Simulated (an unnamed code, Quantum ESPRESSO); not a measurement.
# honeycomb PN, layer by layer, part 6 of 7

Wanted: polarisability and band edges of honeycomb PN, layer by layer.

Quantum ESPRESSO 7.5; plane-wave DFT, PBE, GBRV ultrasoft pseudopotentials; geometry by the unnamed code with PAW datasets.

So far. Step 13 (Electrostatic potential, 2 layers): The slope in the vacuum is 0.100 eV/Å for an applied 0.10 V/Å, as it should be. Step 14 (Band structure, 2 layers: no field): Along this path the valence top lies between K and Γ and the conduction bottom at M.

## 16. Geometry from the unnamed code, 3 layers

Level of this step: plane-wave DFT, PBE-D3(BJ), unnamed-code PAW (unnamed code).

System of this step: honeycomb PN, 3 layers, AA' stacking. The cell holds 6 atoms: 3 N and 3 P. Cell: a = 2.730 Å, b = 2.730 Å, c = 26.180 Å, α = 90.0°, β = 90.0°, γ = 120.0°. It derives from PN. Vacuum lies along c.

File input.yaml:

```yaml
crystal:
  lattice:
    - [2.73, 0.0, 0.0]
    - [-1.365, 2.3642493523, 0.0]
    - [0.0, 0.0, 26.18]
  atoms:
    - { symbol: "N", position: [0.6666666667, 0.3333333333, 0.3246753247] }
    - { symbol: P, position: [0.3333333333, 0.6666666667, 0.3575248281] }
    - { symbol: "N", position: [0.3333333333, 0.6666666667, 0.4835752483] }
    - { symbol: P, position: [0.6666666667, 0.3333333333, 0.5164247517] }
    - { symbol: "N", position: [0.6666666667, 0.3333333333, 0.6424751719] }
    - { symbol: P, position: [0.3333333333, 0.6666666667, 0.6753246753] }
kpoints:
  mp_grid: { grid: [12, 12, 1] }
hamiltonian:
  xc: pbe
  dispersion: d3bj
scf:
  occupations: { method: fermi_dirac, width: 0.05 }
  convergence: { dr2_threshold: 1.0e-08 }
efield:
  axis: 3
  dipole_correction: true
  ramp_position: 0.97
  ramp_width: 0.04
relax:
  f_tol: 0.01
  cell: { fix: [c, alpha, beta] }
output:
  write_potential: true
  write_density: true
  volumetric_format: npy
```

Started as:

```console
$ dft run input.yaml --threads 2 --pin off --max-ram 4096MiB --backend cpu --events-out ev --progress --plain --runs-dir out
```

Numbers of over 12 decimals in the logs are rounded to 6 here.

Output:

```text
[...]
Crystal: 6 atoms, lattice volume = 168.976 Å³
Basis set: ecut = 420 eV, 3321 PW (Γ), exchange–correlation on 40×40×360 points (8 copies of the dense FFT grid, shifted against one another)
Bands: 21, of which v1, the nominal top of the filled ones, is band 15 counted from 1 (14 counted from 0)
Symmetry: 6 space group operations
[...]
k-points: 19 of 144 (time reversal used)
[...]
SCF iter   1: F=—  HF=-3418.313926 eV  |F-HF|=—  |Δ(HF+E_count)|=         —  Δρ=7.02e-3  dr2=1.79e-1  ethr=1.77e-3  p=0.064 e·Å  D=6.83e-2 V/Å  ΔV_dip=-1.79 eV  dr2_dipole=3.62e-2  V_vac-E_F(+/−)=4.40/6.18 eV  ⟨swp⟩=8.8  Hψ=2923  notcnv=0
[...]
SCF iter  11: F=-3418.280104 eV  HF=-3418.280104 eV  |F-HF|=5.96e-9  |Δ(HF+E_count)|=   9.75e-9  Δρ=8.57e-7  dr2=4.81e-9  ethr=3.33e-11  p=0.066 e·Å  D=7.08e-2 V/Å  ΔV_dip=-1.85 eV  dr2_dipole=1.79e-9  V_vac-E_F(+/−)=5.04/6.89 eV  ⟨swp⟩=8.4  Hψ=2893  notcnv=0
SCF 1 converged in 11 iterations: F = -3418.280104 eV  dr2 = 4.81e-9
[...]
relax step   1: F+E_penalty+E_count = -3418.28010416 eV  Δ(F+E_penalty+E_count) = +0.000e0 eV  max|allowed force component| = 1.683e-1 eV/Å  Δτ_max = 0.0000 Å  P = -0.359 GPa  Ω = 168.976 Å³  fix = [c, alpha, beta]  reactions: c +1.343 GPa  (11 SCF iters, accepted)
Crystal: 6 atoms, lattice volume = 167.123 Å³
Basis set: ecut = 420 eV, 3309 PW (Γ), exchange–correlation on 40×40×360 points (8 copies of the dense FFT grid, shifted against one another)
[...]
SCF iter  13: F=-3418.325144 eV  HF=-3418.325144 eV  |F-HF|=4.57e-10  |Δ(HF+E_count)|=   1.62e-8  Δρ=6.48e-7  dr2=8.72e-10  ethr=3.33e-11  p=0.074 e·Å  D=8.02e-2 V/Å  ΔV_dip=-2.10 eV  dr2_dipole=1.74e-11  V_vac-E_F(+/−)=4.98/7.08 eV  ⟨swp⟩=10.3  Hψ=2902  notcnv=0
SCF 2 converged in 13 iterations: F = -3418.325144 eV  dr2 = 8.72e-10
[...]
relax step   2: F+E_penalty+E_count = -3418.32514368 eV  Δ(F+E_penalty+E_count) = -4.504e-2 eV  max|allowed force component| = 1.231e-1 eV/Å  Δτ_max = 0.1927 Å  P = -0.124 GPa  Ω = 167.123 Å³  energy of the carried Pulay correction = +1.941e-3 eV  fix = [c, alpha, beta]  reactions: c +0.164 GPa  (13 SCF iters, accepted)
Crystal: 6 atoms, lattice volume = 167.354 Å³
[...]
SCF iter  11: F=-3418.331244 eV  HF=-3418.331244 eV  |F-HF|=4.65e-8  |Δ(HF+E_count)|=   4.92e-7  Δρ=1.46e-6  dr2=2.45e-9  ethr=3.33e-11  p=0.072 e·Å  D=7.84e-2 V/Å  ΔV_dip=-2.05 eV  dr2_dipole=2.89e-11  V_vac-E_F(+/−)=5.02/7.07 eV  ⟨swp⟩=10.7  Hψ=3036  notcnv=0
SCF 3 converged in 11 iterations: F = -3418.331244 eV  dr2 = 2.45e-9
[...]
relax step   3: F+E_penalty+E_count = -3418.33124421 eV  Δ(F+E_penalty+E_count) = -6.101e-3 eV  max|allowed force component| = 2.008e-2 eV/Å  Δτ_max = 0.1157 Å  P = -0.172 GPa  Ω = 167.354 Å³  energy of the carried Pulay correction = +1.697e-3 eV  fix = [c, alpha, beta]  reactions: c +0.110 GPa  (11 SCF iters, accepted)
[...]
relax step   4: F+E_penalty+E_count = -3418.33290729 eV  Δ(F+E_penalty+E_count) = -1.663e-3 eV  max|allowed force component| = 4.793e-2 eV/Å  Δτ_max = 0.0410 Å  P = +0.019 GPa  Ω = 166.669 Å³  energy of the carried Pulay correction = +2.420e-3 eV  fix = [c, alpha, beta]  reactions: c -0.074 GPa  (10 SCF iters, accepted)
[...]
relax step   5: F+E_penalty+E_count = -3418.33289042 eV  Δ(F+E_penalty+E_count) = +1.687e-5 eV  max|allowed force component| = 1.021e-2 eV/Å  Δτ_max = 0.0086 Å  P = -0.013 GPa  Ω = 166.836 Å³  energy of the carried Pulay correction = +2.244e-3 eV  fix = [c, alpha, beta]  reactions: c -0.018 GPa  (9 SCF iters, accepted)
[...]
relax step   6: F+E_penalty+E_count = -3418.33291020 eV  Δ(F+E_penalty+E_count) = -1.978e-5 eV  max|allowed force component| = 6.028e-4 eV/Å  Δτ_max = 0.0031 Å  P = -0.003 GPa  Ω = 166.825 Å³  energy of the carried Pulay correction = +2.255e-3 eV  fix = [c, alpha, beta]  reactions: c -0.010 GPa  (6 SCF iters, accepted)
[...]
SCF iter   5: F=-3418.330936 eV  HF=-3418.330936 eV  |F-HF|=9.05e-9  |Δ(HF+E_count)|=   2.88e-8  Δρ=7.69e-7  dr2=1.28e-9  ethr=3.33e-11  p=0.073 e·Å  D=7.95e-2 V/Å  ΔV_dip=-2.08 eV  dr2_dipole=6.48e-11  V_vac-E_F(+/−)=5.01/7.09 eV  ⟨swp⟩=13.2  Hψ=3361  notcnv=0
SCF 7 converged in 5 iterations: F = -3418.330936 eV  dr2 = 1.28e-9
relax step   7: F+E_penalty+E_count = -3418.33093597 eV  Δ(F+E_penalty+E_count) = +1.974e-3 eV  max|allowed force component| = 4.973e-4 eV/Å  Δτ_max = 0.0000 Å  P = -0.023 GPa  Ω = 166.825 Å³  fix = [c, alpha, beta]  reactions: c -0.005 GPa  stress off target by 3.24e-2 GPa on what of the cell is left free  SCF on the basis re-selected at this cell (its energy is not comparable with the rows above)  (5 SCF iters)
[...]
SCF converged after 5 iterations
Free energy (F): -3418.330936 eV
[...]
Internal energy: -3418.330047 eV  (E = F + TS)
E sigma→0 (E₀):  -3418.330491 eV
Entropy (-TS):   -0.000889 eV (-0.148 meV/atom)
Fermi energy:    0.261347 eV
Dipole field:    D = 0.079470 V/Å  (p = 0.073266 e·Å, saw-weighted, corrected)
Work function:   Φ+ = 5.0088 eV   Φ− = 7.0893 eV
[...]
--- Forces (eV/Å), atoms counted from 1 ---
  atom   1  N      0.00000000    -0.00000000    -0.00042972
  atom   2  P      0.00000000     0.00000000    -0.00002009
  atom   3  N      0.00000000     0.00000000     0.00019349
  atom   4  P     -0.00000000    -0.00000000    -0.00001029
  atom   5  N     -0.00000000    -0.00000000     0.00049264
  atom   6  P      0.00000000     0.00000000    -0.00025426
  max |Σ_I F_I| component: 2.82e-5 eV/Å
--- Stress (GPa, compression-positive) ---
       -0.032418      -0.000000      -0.000000
       -0.000000      -0.032418       0.000000
       -0.000000       0.000000      -0.005089
  P = ⅓ Tr σ = -0.0233 GPa (-0.233 kbar)
--- Band table (eV; the first three rows and the last of 19) ---
  k-point 0: bands = [... 11 lower, -2.3914, -2.3914, -1.5340, -0.6270, 3.4222, 4.2741, 4.9684, 5.0025, ... 2 higher]
  k-point 1: bands = [... 11 lower, -2.5805, -2.2524, -1.3727, -0.4796, 3.8403, 4.6934, 4.9702, 5.3413, ... 2 higher]
  k-point 2: bands = [... 11 lower, -3.0454, -1.9559, -1.1044, -0.2423, 3.5244, 4.1971, 4.8849, 4.9531, ... 2 higher]
  k-point 18: bands = [... 11 lower, -2.9144, -2.2517, -1.5897, -0.9033, 0.9251, 1.5820, 2.2829, 4.6672, ... 2 higher]
--- Relaxed structure (6 steps of the walk, 6 accepted, 1 SCFs on fresh bases) ---
[...]
cell:  # Å, volume = 166.8249 Å³
    - [2.712566, 0, 0]
    - [-1.356283, 2.349151, 0]
    - [0, 0, 26.18]
  atoms:
    - { symbol: N, position: [0.666667, 0.333333, 0.311546] }
    - { symbol: P, position: [0.333333, 0.666667, 0.344776] }
    - { symbol: N, position: [0.333333, 0.666667, 0.483373] }
    - { symbol: P, position: [0.666667, 0.333333, 0.516586] }
    - { symbol: N, position: [0.666667, 0.333333, 0.655266] }
    - { symbol: P, position: [0.333333, 0.666667, 0.688453] }
```

Run time: 23 s. Hardware: 2 threads of Arm Neoverse V2, shared host; peak memory 0.39 GiB.

The steps of the relaxation:

```csv
step,energy less that of the first step (eV),largest force component (eV/Å),pressure (GPa),volume (Å³)
1,0.0000,0.1683,-0.36,168.98
2,-0.0450,0.1231,-0.12,167.12
3,-0.0511,0.0201,-0.17,167.35
4,-0.0528,0.0479,0.02,166.67
5,-0.0528,0.0102,-0.01,166.84
6,-0.0528,0.0006,0.00,166.82
7*,-0.0508,0.0005,-0.02,166.82
```

Relaxation steps marked * repeat the geometry before them on a plane-wave basis chosen anew for their cell, so energy and pressure can jump there.

```csv
cell as run,before,after,change
a (Å),2.730,2.713,-0.6 %
b (Å),2.730,2.713,-0.6 %
```

The atoms that moved most (Å, along periodic axes as changes of fractional coordinates times the final cell, across vacuum about the mean position):

```csv
atom,dx,dy,dz,length
N1,0.000,0.000,-0.344,0.344
P6,0.000,0.000,0.344,0.344
N5,0.000,0.000,0.335,0.335
P2,0.000,0.000,-0.334,0.334
N3,0.000,0.000,-0.005,0.005
```

Final coordinates:

```xyz
6
Lattice="2.7126 0.0000 0.0000 -1.3563 2.3492 0.0000 0.0000 0.0000 26.1800" Properties=species:S:1:pos:R:3
N     1.3563    0.7831    8.1563
P     0.0000    1.5661    9.0262
N     0.0000    1.5661   12.6547
P     1.3563    0.7831   13.5242
N     1.3563    0.7831   17.1549
P     0.0000    1.5661   18.0237
```

This step gave:

| Quantity | Value |
| --- | --- |
| free energy | -3418.3309 eV |
| energy at zero smearing | -3418.3305 eV |
| smearing term TS | 8.89e-4 eV |
| Fermi energy | 0.2613 eV |
| gap by band count | 0.4163 eV |
| dipole along the normal | 0.07327 e·Å |
| vacuum level at the upper face over a Fermi level inside the gap | 5.009 eV |
| vacuum level at the lower face over a Fermi level inside the gap | 7.089 eV |

## 17. Self-consistent run, 3 layers: no field

Level of this step: plane-wave DFT, PBE, GBRV ultrasoft pseudopotentials (Quantum ESPRESSO 7.5).

File n3.f0.in:

```
&control
  prefix = 'n3.f0'
  outdir = './out'
  pseudo_dir = './pseudo'
  calculation = 'scf'
  tprnfor = .true.
  tefield = .true.
  dipfield = .true.
/
&system
  ibrav = 0
  nat = 6
  ntyp = 2
  ecutwfc = 40
  ecutrho = 200
  occupations = 'smearing'
  smearing = 'fd'
  degauss = 0.004
  edir = 3
  emaxpos = 0.97
  eopreg = 0.04
  eamp = 0.0
  nbnd = 19
/
&electrons
  conv_thr = 1e-09
  mixing_beta = 0.4
  electron_maxstep = 120
  mixing_mode = 'plain'
/
ATOMIC_SPECIES
  N   14.0070  n_pbe_v1.2.uspp.F.UPF
  P   30.9738  p_pbe_v1.5.uspp.F.UPF
CELL_PARAMETERS angstrom
  2.71256560630337 -0.00000000000000 0.00000000000000
  -1.35628280315168 2.34915072449065 0.00000000000000
  0.00000000000000 0.00000000000000 26.18000000000000
ATOMIC_POSITIONS crystal
  N   0.666666666667 0.333333333333 0.311546273103
  P   0.333333333333 0.666666666667 0.344776292181
  N   0.333333333333 0.666666666667 0.483372652154
  P   0.666666666667 0.333333333333 0.516585551522
  N   0.666666666667 0.333333333333 0.655266374747
  P   0.333333333333 0.666666666667 0.688452856292
K_POINTS automatic
  12 12 1 0 0 0
```

Started as:

```console
$ OMP_NUM_THREADS=1 mpirun -n 2 pw.x -nk 2 -in n3.f0.in > n3.f0.out
```

Output:

```text
[banner, memory and clock lines left out]
Program PWSCF v.7.5 starts
[...]
number of electrons       =        30.00
     number of Kohn-Sham states=           19
     kinetic-energy cutoff     =      40.0000  Ry
     charge density cutoff     =     200.0000  Ry
[...]
number of k points=    74  Fermi-Dirac smearing, width (Ry)=  0.0040
[...]
Dense  grid:    53887 G-vectors     FFT dimensions: (  24,  24, 225)
[...]
negative rho (up, down):  6.678E-05 0.000E+00
[...]
Starting wfcs are   24 randomized atomic wfcs
[...]
negative rho (up, down):  8.949E-05 0.000E+00
[...]
estimated scf accuracy    <       1.37247780 Ry
[...]
negative rho (up, down):  8.710E-05 0.000E+00
[...]
estimated scf accuracy    <     201.91534921 Ry
[...]
negative rho (up, down):  1.009E-04 0.000E+00
[...]
estimated scf accuracy    <      18.11581259 Ry
[...]
negative rho (up, down):  1.125E-04 0.000E+00
[...]
estimated scf accuracy    <       0.18453615 Ry
[...]
negative rho (up, down):  1.199E-04 0.000E+00
[...]
estimated scf accuracy    <       0.05717114 Ry
[...]
negative rho (up, down):  1.309E-04 0.000E+00
[...]
estimated scf accuracy    <       0.01899473 Ry
[...]
negative rho (up, down):  1.426E-04 0.000E+00
[...]
estimated scf accuracy    <       0.00723739 Ry
[...]
negative rho (up, down):  1.539E-04 0.000E+00
[...]
estimated scf accuracy    <       0.00310392 Ry
[...]
negative rho (up, down):  1.586E-04 0.000E+00
[...]
estimated scf accuracy    <       0.00314645 Ry
[...]
negative rho (up, down):  1.604E-04 0.000E+00
[...]
estimated scf accuracy    <       0.00296992 Ry
[...]
negative rho (up, down):  1.748E-04 0.000E+00
[...]
estimated scf accuracy    <       0.00260158 Ry
[...]
negative rho (up, down):  1.237E-03 0.000E+00
[...]
estimated scf accuracy    <       0.00180778 Ry
[...]
negative rho (up, down):  3.132E-04 0.000E+00
[...]
estimated scf accuracy    <       0.00036549 Ry
[...]
negative rho (up, down):  3.646E-04 0.000E+00
[...]
estimated scf accuracy    <       0.00030139 Ry
[...]
negative rho (up, down):  3.257E-04 0.000E+00
[...]
estimated scf accuracy    <       0.00014695 Ry
[...]
negative rho (up, down):  2.828E-04 0.000E+00
[...]
estimated scf accuracy    <       0.00020532 Ry
[...]
negative rho (up, down):  2.751E-04 0.000E+00
[...]
estimated scf accuracy    <       0.00000118 Ry
[...]
negative rho (up, down):  2.699E-04 0.000E+00
[...]
estimated scf accuracy    <       0.00000758 Ry
[...]
negative rho (up, down):  2.659E-04 0.000E+00
[...]
estimated scf accuracy    <       0.00000853 Ry
[...]
negative rho (up, down):  2.658E-04 0.000E+00
[...]
estimated scf accuracy    <       0.00000096 Ry
[...]
negative rho (up, down):  2.653E-04 0.000E+00
[...]
estimated scf accuracy    <       0.00000002 Ry
[...]
negative rho (up, down):  2.647E-04 0.000E+00
[...]
estimated scf accuracy    <          4.5E-09 Ry
[...]
negative rho (up, down):  2.646E-04 0.000E+00
[...]
Total length         47.4941 bohr
[...]
estimated scf accuracy    <          1.2E-09 Ry
[...]
negative rho (up, down):  2.647E-04 0.000E+00
[...]
Computed dipole along edir(3) :
        Dipole                0.1399 Ry au,          0.3556 Debye
        Dipole field          0.0016 Ry au,
        Potential amp.       -0.1483 Ry
        Total length         47.4941 bohr
[...]
the Fermi energy is     0.2500 ev
!    total energy              =    -106.84057443 Ry
     estimated scf accuracy    <          8.0E-11 Ry
     smearing contrib. (-TS)   =      -0.00010314 Ry
     internal energy E=F+TS    =    -106.84047129 Ry
[...]
one-electron contribution =   -1088.52625934 Ry
     hartree contribution      =     552.43702860 Ry
     xc contribution           =     -34.05264369 Ry
     ewald contribution        =     463.30118464 Ry
     electric field correction =       0.00021851 Ry
     convergence has been achieved in  24 iterations
     negative rho (up, down):  2.647E-04 0.000E+00
[...]
Total force =     0.004565     Total SCF correction =     0.000024
[...]
```

Read from the output:

- free energy: -1453.6401 eV
- energy at zero smearing: -1453.6394 eV
- Fermi energy: 0.25 eV
- dipole along the normal: 0.07403 e·Å
- valence top, on the run's zero: 0.001561 eV
- conduction bottom, on the run's zero: 0.4109 eV
- gap by band count: 0.4094 eV

## 18. Potential by pp.x, 3 layers

File n3.f0.pot.in:

```
&inputpp
  prefix = 'n3.f0'
  outdir = './out'
  filplot = 'n3.f0.pot.dat'
  plot_num = 11
/
```

Started as:

```console
$ OMP_NUM_THREADS=1 mpirun -n 2 pp.x -in n3.f0.pot.in > n3.f0.pot.out
```

Read from the output:

| Property | Result |
| --- | --- |
| slope of the potential above | 5.27e-5 eV/Å |
| upper vacuum line continued to the top atoms, over the valence top | 5.248 eV |
| slope of the potential below | -3.21e-6 eV/Å |
| lower vacuum line continued to the bottom atoms, over the valence top | 7.350 eV |
| vacuum level at the upper face over the valence top of the mesh | 5.248 eV |
| vacuum level at the lower face over the valence top of the mesh | 7.350 eV |

## 19. SCF with pw.x, 3 layers: field 0.1 V/Å

n3.f1.in is the input of step 17 with these lines changed:

```diff
@@ -1,3 +1,3 @@
 &control
-  prefix = 'n3.f0'
+  prefix = 'n3.f1'
   outdir = './out'
@@ -21,3 +21,3 @@
   eopreg = 0.04
-  eamp = 0.0
+  eamp = 0.00194469
   nbnd = 19
@@ -29,2 +29,3 @@
   mixing_mode = 'plain'
+  startingpot = 'file'
 /
```

Started as:

```console
$ cp -r out/n3.f0.save out/n3.f1.save
$ OMP_NUM_THREADS=1 mpirun -n 2 pw.x -nk 2 -in n3.f1.in > n3.f1.out
```

Output:

```text
[banner, memory and clock lines left out]
Program PWSCF v.7.5 starts
[...]
number of electrons       =        30.00
     number of Kohn-Sham states=           19
     kinetic-energy cutoff     =      40.0000  Ry
     charge density cutoff     =     200.0000  Ry
[...]
number of k points=    74  Fermi-Dirac smearing, width (Ry)=  0.0040
[...]
Dense  grid:    53887 G-vectors     FFT dimensions: (  24,  24, 225)
[...]
The initial density is read from file :
[...]
negative rho (up, down):  2.647E-04 0.000E+00
[...]
Starting wfcs are   24 randomized atomic wfcs
[...]
negative rho (up, down):  2.648E-04 0.000E+00
[...]
estimated scf accuracy    <       0.00265059 Ry
[...]
negative rho (up, down):  2.645E-04 0.000E+00
[...]
estimated scf accuracy    <       0.02551324 Ry
[...]
negative rho (up, down):  2.646E-04 0.000E+00
[...]
estimated scf accuracy    <       0.00051632 Ry
[...]
negative rho (up, down):  2.647E-04 0.000E+00
[...]
estimated scf accuracy    <       0.00033135 Ry
[...]
negative rho (up, down):  2.648E-04 0.000E+00
[...]
estimated scf accuracy    <       0.00023282 Ry
[...]
negative rho (up, down):  2.648E-04 0.000E+00
[...]
estimated scf accuracy    <       0.00010993 Ry
[...]
negative rho (up, down):  2.648E-04 0.000E+00
[...]
estimated scf accuracy    <       0.00008184 Ry
[...]
negative rho (up, down):  2.649E-04 0.000E+00
[...]
estimated scf accuracy    <       0.00007406 Ry
[...]
negative rho (up, down):  2.650E-04 0.000E+00
[...]
estimated scf accuracy    <       0.00005526 Ry
[...]
negative rho (up, down):  2.650E-04 0.000E+00
[...]
estimated scf accuracy    <       0.00000981 Ry
[...]
negative rho (up, down):  2.649E-04 0.000E+00
[...]
estimated scf accuracy    <       0.00000140 Ry
[...]
negative rho (up, down):  2.649E-04 0.000E+00
[...]
estimated scf accuracy    <       0.00000020 Ry
[...]
negative rho (up, down):  2.649E-04 0.000E+00
[...]
estimated scf accuracy    <          2.8E-09 Ry
[...]
negative rho (up, down):  2.649E-04 0.000E+00
[...]
estimated scf accuracy    <          3.7E-09 Ry
[...]
negative rho (up, down):  2.649E-04 0.000E+00
[...]
Computed dipole along edir(3) :
        Dipole                0.2091 Ry au,          0.5315 Debye
        Dipole field          0.0023 Ry au,
        E field amplitude [Ha a.u.]:  1.9447E-03
        Potential amp.       -0.0370 Ry
        Total length         47.4941 bohr
[...]
the Fermi energy is     0.2847 ev
!    total energy              =    -106.84125540 Ry
     estimated scf accuracy    <          3.1E-10 Ry
     smearing contrib. (-TS)   =      -0.00003287 Ry
     internal energy E=F+TS    =    -106.84122253 Ry
[...]
one-electron contribution =   -1088.55925260 Ry
     hartree contribution      =     552.47109924 Ry
     xc contribution           =     -34.05392861 Ry
     ewald contribution        =     463.30118464 Ry
     electric field correction =      -0.00032521 Ry
     convergence has been achieved in  15 iterations
     negative rho (up, down):  2.649E-04 0.000E+00
[...]
Total force =     0.004388     Total SCF correction =     0.000049
[...]
```

Numbers from this step:

| Item | Value |
| --- | --- |
| free energy | -1453.6493 eV |
| energy at zero smearing | -1453.6491 eV |
| Fermi energy | 0.2847 eV |
| dipole along the normal | 0.1107 e·Å |
| valence top, on the run's zero | -0.03867 eV |
| conduction bottom, on the run's zero | 0.5221 eV |
| gap by band count | 0.5608 eV |

## 20. Potential by pp.x, 3 layers

File n3.f1.pot.in:

```
&inputpp
  prefix = 'n3.f1'
  outdir = './out'
  filplot = 'n3.f1.pot.dat'
  plot_num = 11
/
```

Started as:

```console
$ OMP_NUM_THREADS=1 mpirun -n 2 pp.x -in n3.f1.pot.in > n3.f1.pot.out
```

Read from the output:

* slope of the potential above: 0.1000 eV/Å
* upper vacuum line continued to the top atoms, over the valence top: 5.266 eV
* slope of the potential below: 0.10000 eV/Å
* lower vacuum line continued to the bottom atoms, over the valence top: 7.422 eV

The slope in the vacuum is 0.100 eV/Å for an applied 0.10 V/Å, as it should be.

[end of part 6 of 7]

[Logs are printed without paths, hosts, clocks, repeated set-up lines and the standing remarks that a program may print on its own settings, such as how far it seeks lower states.]

[Hosts, paths, dates, database ids (printed as entryN), source tags and the programs' standing remarks are cut or masked in the printed files.]

[Maps of the electrostatic potential energy from the unnamed code leave out the sawtooth potential of an applied field or a dipole correction, so their vacuum need not be flat; planar profiles and work functions include it.]
